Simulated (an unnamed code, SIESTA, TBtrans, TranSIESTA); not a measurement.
# Transport through 1 layer of Cu in Al(111), on the host's in-plane sites (relaxed at zero bias, lead layers held), part 5 of 5

Which level of theory is enough for the transmission of 1 layer of Cu in Al(111), on the host's in-plane sites (relaxed at zero bias, lead layers held)? The current runs along the third cell vector; the first and last atoms are layers of the leads.

SIESTA 5.4.2, the unnamed code, TranSIESTA 5.4.2 and TBtrans 5.4.2; PBE, numerical atomic orbitals (DZP), PseudoDojo norm-conserving files converted to PSML; other levels are named step by step (the session's first sound run).

So far, transmission at the Fermi level: step 3 (the same cell by plane waves, PBE) 0.841; step 6 (T(E) at 0 V, case PBE, DZP) 0.821; step 10 (transmission at zero bias, case two zetas on s and p semicore shells) 0.816; step 12 (transmission at zero bias, case functional LDA) 0.841; step 14 (transmission at zero bias, case basis DZ) 0.890.

In doubt: a PseudoDojo file used here is known to give poor structures and forces, which bears on pressures, cells, forces and phonons.

## 16. Self-consistent junction, 0 V: eta = 1e-05 and basis = "TZP"

This step: PBE, numerical atomic orbitals (TZP), PseudoDojo norm-conserving files converted to PSML; open system by non-equilibrium Green functions (TranSIESTA 5.4.2).

Changed here: eta 1.00e-5 eV, basis TZP. The broadening keeps the self-energies finite; too much of it smears T(E).

File DEV.fdf:

```
SystemLabel DEV
NumberOfAtoms 15
NumberOfSpecies 2
%block ChemicalSpeciesLabel
  1 13 Al
  2 29 Cu
%endblock ChemicalSpeciesLabel
LatticeConstant 1.0 Ang
%block LatticeVectors
  2.856711 0.000000 0.000000
  1.428356 2.473985 0.000000
  0.000000 0.000000 34.360938
%endblock LatticeVectors
AtomicCoordinatesFormat Ang
%block AtomicCoordinatesAndAtomicSpecies
  0.000000 0.000000 1.166248 1
  1.428356 0.824662 3.498743 1
  2.856711 1.649323 5.831238 1
  -0.000000 -0.000000 8.167297 1
  1.428355 0.824662 10.511447 1
  2.856713 1.649324 12.837043 1
  -0.000000 0.000000 14.847733 2
  1.428354 0.824661 16.858775 1
  2.856712 1.649323 19.184645 1
  0.000000 0.000000 21.529053 1
  1.428356 0.824662 23.870846 1
  2.856711 1.649323 26.190202 1
  0.000000 0.000000 28.529700 1
  1.428356 0.824662 30.862196 1
  2.856711 1.649323 33.194691 1
%endblock AtomicCoordinatesAndAtomicSpecies
XC.Functional GGA
XC.Authors PBE
PAO.BasisSize TZP
PAO.EnergyShift 0.01 Ry
PAO.SplitNorm 0.15
Mesh.Cutoff 300 Ry
ElectronicTemperature 300 K
Spin non-polarized
MaxSCFIterations 200
SCF.MustConverge true
SCF.DM.Tolerance 0.002
SCF.H.Tolerance 0.03 eV
TS.SCF.DM.Tolerance 0.0001
TS.SCF.H.Tolerance 2.205e-04 Ry
SCF.Mixer.Method Pulay
SCF.Mixer.Weight 0.05
SCF.Mixer.History 10
WriteMullikenPop 1
%block kgrid.MonkhorstPack
  10 0 0 0.0
  0 10 0 0.0
  0 0 2 0.0
%endblock kgrid.MonkhorstPack
%block TS.Elecs
  Left
  Right
%endblock TS.Elecs
%block TS.Elec.Left
  HS ELEC.TSHS
  DM-init bulk
  chemical-potential Left
  semi-inf-direction -A3
  electrode-position 1
  bulk true
  Eta 1e-05 eV
  Out-of-core true
  tbt.Out-of-core false
%endblock TS.Elec.Left
%block TS.Elec.Right
  HS ELEC.TSHS
  DM-init bulk
  chemical-potential Right
  semi-inf-direction +A3
  electrode-position end -1
  bulk true
  Eta 1e-05 eV
  Out-of-core true
  tbt.Out-of-core false
%endblock TS.Elec.Right
%block TS.ChemPots
  Left
  Right
%endblock TS.ChemPots
%block TS.ChemPot.Left
  mu V/2
  contour.eq
    begin
      C-Left
      T-Left
    end
%endblock TS.ChemPot.Left
%block TS.Contour.C-Left
  part circle
  from -130.0 eV + V/2 to -10 kT + V/2
  points 40
  method g-legendre
%endblock TS.Contour.C-Left
%block TS.Contour.T-Left
  part tail
  from prev to inf
  points 10
  method g-fermi
%endblock TS.Contour.T-Left
%block TS.ChemPot.Right
  mu -V/2
  contour.eq
    begin
      C-Right
      T-Right
    end
%endblock TS.ChemPot.Right
%block TS.Contour.C-Right
  part circle
  from -130.0 eV - V/2 to -10 kT - V/2
  points 40
  method g-legendre
%endblock TS.Contour.C-Right
%block TS.Contour.T-Right
  part tail
  from prev to inf
  points 10
  method g-fermi
%endblock TS.Contour.T-Right
TS.Elecs.Neglect.Principal true
TS.Contours.Eq.Pole 2.5 eV
%block TS.Contours.nEq
  neq
%endblock TS.Contours.nEq
%block TS.Contour.nEq.neq
  part line
  from -|V|/2 - 5 kT to |V|/2 + 5 kT
  delta 0.02 eV
  method mid-rule
%endblock TS.Contour.nEq.neq
Diag.ParallelOverK true
SaveElectrostaticPotential true
DM.UseSaveDM true
SolutionMethod transiesta
TS.Voltage 0 eV
TS.SCF.dQ.Converge false
TS.Contours.nEq.Eta 0.005 eV
```

Run with:

```
$ OMP_NUM_THREADS=1 mpirun -n 4 siesta DEV.fdf > dzp.v0.scf0.out
```

The log of the run:

```text
[...]
initatomlists: Number of atoms, orbitals, and projectors:     15   263   270
siesta: k-grid: Number of k-points = 116
ts: Voltage                                         =    0.0000 Volts
Attempting to read DM, EDM from TSDE file... Failed...
Attempting to read DM from file... Failed...
InitMesh: MESH = 30 x 30 x 360 = 324000
[...]
iscf     Eharris(eV)        E_KS(eV)     FreeEng(eV)     dDmax    Ef(eV) dHmax(eV)
[...]
ts-scf:   50    -6232.938832    -6232.938256    -6232.938256  0.000138 -4.857746  0.002172
[...]
ts-scf:   52    -6232.938333    -6232.938402    -6232.938402  0.000060 -4.857746  0.004394
ts-q:    42.003     7.994     0.995     7.994     1.009  0.138E-02
ts-scf:   53    -6232.937779    -6232.938097    -6232.938097  0.000045 -4.857746  0.000327
[...]
SCF Convergence by DM+H criterion
max |DM_out - DM_in|         :     0.0000450423
max |H_out - H_in|      (eV) :     0.0003274574
     Q(TS) - Q(dev)          :     0.0013760790
SCF cycle converged after 53 iterations
Total charge                  [Q]  :     61.00138
Excess charge                [dQ]  :  1.37608E-03
siesta:         Total =   -6040.757618
siesta:         Fermi =      -4.857746
Job completed
```

The open region is not held to a fixed charge; it ends 0.0014 electron over neutrality, which is small.

## 17. Transmission at zero bias: eta = 1e-05 and basis = "TZP"

This step: PBE, numerical atomic orbitals (TZP), PseudoDojo norm-conserving files converted to PSML; open system by non-equilibrium Green functions (TBtrans 5.4.2).

File TBT.fdf:

```
TS.Voltage 0 eV
%block TBT.k
  18 0 0 0.0
  0 18 0 0.0
  0 0 1 0.0
%endblock TBT.k
%block TBT.Contour.line
  from -1.02 eV to 1.02 eV
  delta 0.04 eV
  method mid-rule
%endblock TBT.Contour.line
TBT.T.Bulk true
TBT.DOS.Gf true
TBT.T.Eig 0
TBT.Elecs.Eta 1e-05 eV
%include DEV.fdf
```

Run with:

```
$ OMP_NUM_THREADS=1 mpirun -n 4 tbtrans TBT.fdf > dzp.v0.tbt0.out
```

The log of the run:

```text
[set-up: chosen lines alone; mixer, timer, moment and ruler lines and repeats of a warning are left out throughout]
                           *  WELCOME TO TBtrans  *
reinit: Reading from file TBT.fdf
reinit: System Label: DEV
tbt: Number of transport k-points = 164
tbt: Electronic temperature (reference)             =  300.0000 K
tbt: No applied bias
tbt:           >> Electrodes <<
tbt: >> Left
tbt:   Chemical shift                               =    0.000000 eV
tbt:   Electronic temperature                       =  300.000000 K
[...]
Overlap          :  S(49,8328)|@R=2 =   0.00
 Right principal cell is extending out with 384 elements:
    Atom 1 connects with atom 3
    Orbital 15 connects with orbital 49
    Hamiltonian value: |H(15,12850)|@R=-2 =  0.108E-06 eV
    Overlap          :  S(15,12850)|@R=-2 =   0.00
Region (9): [A]-device
  [ 4 -- 12 ]
  [ 1 -- 3 ]
  [ 4 -- 6 ]
  [ 13 -- 15 ]
  [ 9 -- 12 ]
Region (3): [TRI] device region
tbt: Estimated file size of DEV.TBT.nc: 8.498 MB
[...]
Currents (ensure entire Fermi function window):
Left -> Right, V [V] / I [A]:  0.00000     V /  0.00000     A
Left -> Right, V [V] / P [W]:  0.00000     V /  0.00000     W
```

One spin. The transmission by energy, zero at the Fermi level:

energy (eV), transmission and a bar from the least value:
```
   -1.000      0.793 #
   -0.960      0.799 #
   -0.880      0.800 ##
   -0.840      0.800 ##
   -0.800      0.802 ##
   -0.720      0.798 #
   -0.680      0.796 #
   -0.640      0.792 #
   -0.560      0.792 
   -0.520      0.789 
   -0.440      0.790 
   -0.400      0.796 #
   -0.360      0.797 #
   -0.320      0.809 ###
   -0.280      0.804 ##
   -0.240      0.793 #
   -0.200      0.806 ###
   -0.120      0.832 #######
   -0.080      0.853 ##########
   -0.040      0.853 ##########
    0.000      0.825 ######
    0.040      0.831 ######
    0.080      0.843 ########
    0.120      0.847 #########
    0.200      0.871 #############
    0.240      0.888 ###############
    0.280      0.894 ################
    0.360      0.912 ###################
    0.400      0.915 ###################
    0.440      0.917 ####################
    0.520      0.896 ################
    0.560      0.897 #################
    0.640      0.930 ######################
    0.680      0.951 #########################
    0.720      0.941 #######################
    0.800      0.975 #############################
    0.840      0.978 #############################
    0.880      0.982 ##############################
    0.920      0.984 ##############################
    0.960      0.977 #############################
    1.000      0.980 #############################
```

The conductance is 0.837 G0, 0.75 % over that of the case PBE, DZP. Per area that is a resistance of 0.00109 Ω µm², or 0.404 fΩ m² once the contact resistance of the lead's 1.330 channels (thermal mean) is taken off.

## 18. Summary of results

```
conductance, PBE, DZP                                                                : 0.831 G₀
conductance, two zetas on s and p semicore shells                                    : 0.825 G₀
conductance, functional LDA                                                          : 0.851 G₀
conductance, basis DZ                                                                : 0.880 G₀
conductance, eta 1.00e-5 eV, basis TZP                                               : 0.837 G₀
largest force component left on a free atom in the relaxation shown, at its settings : 0.0381 eV/Å
```

What this shows: The conductance is 0.831 G0 by PBE, DZP and spans 0.825 (two zetas on s and p semicore shells) to 0.880 G0 (basis DZ) over the 4 levels of the ladder counted here; side tests aren't counted. So the choice hardly matters here. In the case PBE, DZP the junction passes 62 % of what the lead's channels allow. Plane waves give T(E_F) = 0.841 against 0.821 by PBE, DZP, in good agreement. The transverse mesh and the energy step were not refined, so the conductance is not shown to be converged. TranSIESTA warns that the electrodes have fewer than the 20 k-points along the current that it recommends. The film keeps the host's in-plane lattice and layer stacking, a strained phase that need not be stable. Of the session's 21 records, 5 are not shown: repeated electrode runs and relaxations, cycles of the same form as earlier ones, some side tests of settings, or summaries that rest on unsound runs.

[Logs are printed without paths, hosts, clocks, repeated set-up lines and the standing remarks that a program may print on its own settings, such as how far it seeks lower states.]

[Hosts, paths, dates, database ids (printed as entryN), source tags and the programs' standing remarks are cut or masked in the printed files.]

[The hand estimate by Mott's formula is printed only where it lies within 25 % of the full integral.]
